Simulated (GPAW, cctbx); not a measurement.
# What do these deviations say about the bonding?

(BaO)3(NaCl)3, P4/mmm (no. 123), a = 3.9513 Å, b = 3.9513 Å, c = 17.4353 Å, α = 90.00°, β = 90.00°, γ = 90.00°.

| atom | mult. | x | y | z |
| --- | --- | --- | --- | --- |
| Ba1 | 2 | 0 | 0 | 0.8416 |
| Ba2 | 1 | 1/2 | 1/2 | 0 |
| Cl1 | 2 | 0 | 0 | 0.3384 |
| Cl2 | 1 | 1/2 | 1/2 | 1/2 |
| Na1 | 2 | 1/2 | 1/2 | 0.3228 |
| Na2 | 1 | 0 | 0 | 1/2 |
| O1 | 2 | 1/2 | 1/2 | 0.8418 |
| O2 | 1 | 0 | 0 | 0 |

The cell is a (BaO)3(NaCl)3 superlattice along [001] of the rock-salt type, started at the mean lattice constant and relaxed freely, with no substrate.

Absolute values of the static structure factors of the conventional cell from DFT (PBE, GPAW) against free spherical atoms, in electrons:

| hkl | d (Å) | free atoms | crystal |
| --- | --- | --- | --- |
| 001 | 17.435 | 77.37 | 77.57 |
| 002 | 8.718 | 11.07 | 11.22 |
| 003 | 5.812 | 32.98 | 33.53 |
| 004 | 4.359 | 17.86 | 18.11 |
| 100 | 3.951 | 47.62 | 47.46 |
| 101 | 3.854 | 1.89 | 1.84 |
| 102 | 3.599 | 82.17 | 81.95 |
| 005 | 3.487 | 36.74 | 37.36 |
| 103 | 3.268 | 109.02 | 107.29 |
| 104 | 2.928 | 109.81 | 109.26 |

**Question.** Which way does charge move, and which reflections show it best?

Project each element's phase sum on the total phase. |F| rises if density moves to atoms that scatter in phase and falls if it moves to atoms that scatter against it; the rule is for low angles, since changes of shape take over beyond. Where all elements are in phase the terms compete, and the compactness of the donor's and the acceptor's density matters too.

| hkl | Ba in phase | Cl in phase | Na in phase | O in phase | change (e) | (%) |
| --- | --- | --- | --- | --- | --- | --- |
| 001 | +2.1 | -2.1 | -1.9 | +2.1 | +0.20 | +0.3 |
| 002 | +0.2 | +0.1 | -0.2 | +0.2 | +0.15 | +1.4 |
| 003 | +1.0 | -1.0 | -1.0 | +1.0 | +0.56 | +1.7 |
| 004 | +0.3 | +0.2 | -0.5 | +0.3 | +0.26 | +1.5 |
| 100 | +1.0 | +1.0 | -1.0 | -1.0 | -0.16 | -0.3 |
| 101 | +0.1 | -0.1 | -0.1 | -0.1 | -0.05 | -2.8 |
| 102 | +1.8 | +1.9 | -2.2 | -1.8 | -0.22 | -0.3 |
| 005 | +1.5 | -1.7 | -2.5 | +1.5 | +0.62 | +1.7 |

Low-angle reflections that set elements apart and change by more than 0.05 e: 001, 002, 003, 004, 100, 101, 102 and 005. The signs fit a gain of density on Cl and O and a loss on Ba and Na. The best witness is 101, -2.8 %, where O enters with -0.1. The real-space density agrees: Voronoi charges Ba +0.30, Cl -0.21, Na +0.31, O -0.40 e. The shortest bond, Ba–O, has Δρ = +0.02 e/Å³ at its midpoint, which with the charge transfer marks a mainly ionic contact.

Run times and hardware (BaNaClO), on shared hosts:

| program | run | level | atoms | k-mesh | cutoff | hardware | wall time |
| --- | --- | --- | --- | --- | --- | --- | --- |
| GPAW | relaxation | PBE | 12 | 6×6×2 | 900 eV | 4 MPI ranks of Arm Neoverse V2 | 29 min |
| GPAW | SCF and density | PBE | 12 | 6×6×2 | 550 eV | 4 MPI ranks of Arm Neoverse V2 | 56 s |
| cctbx | structure factors | – | – | – | – | 1 thread of Arm Neoverse V2 | 0.4 s |

Each time is that of one step. Some steps read the files of earlier runs, which need not all be listed here.
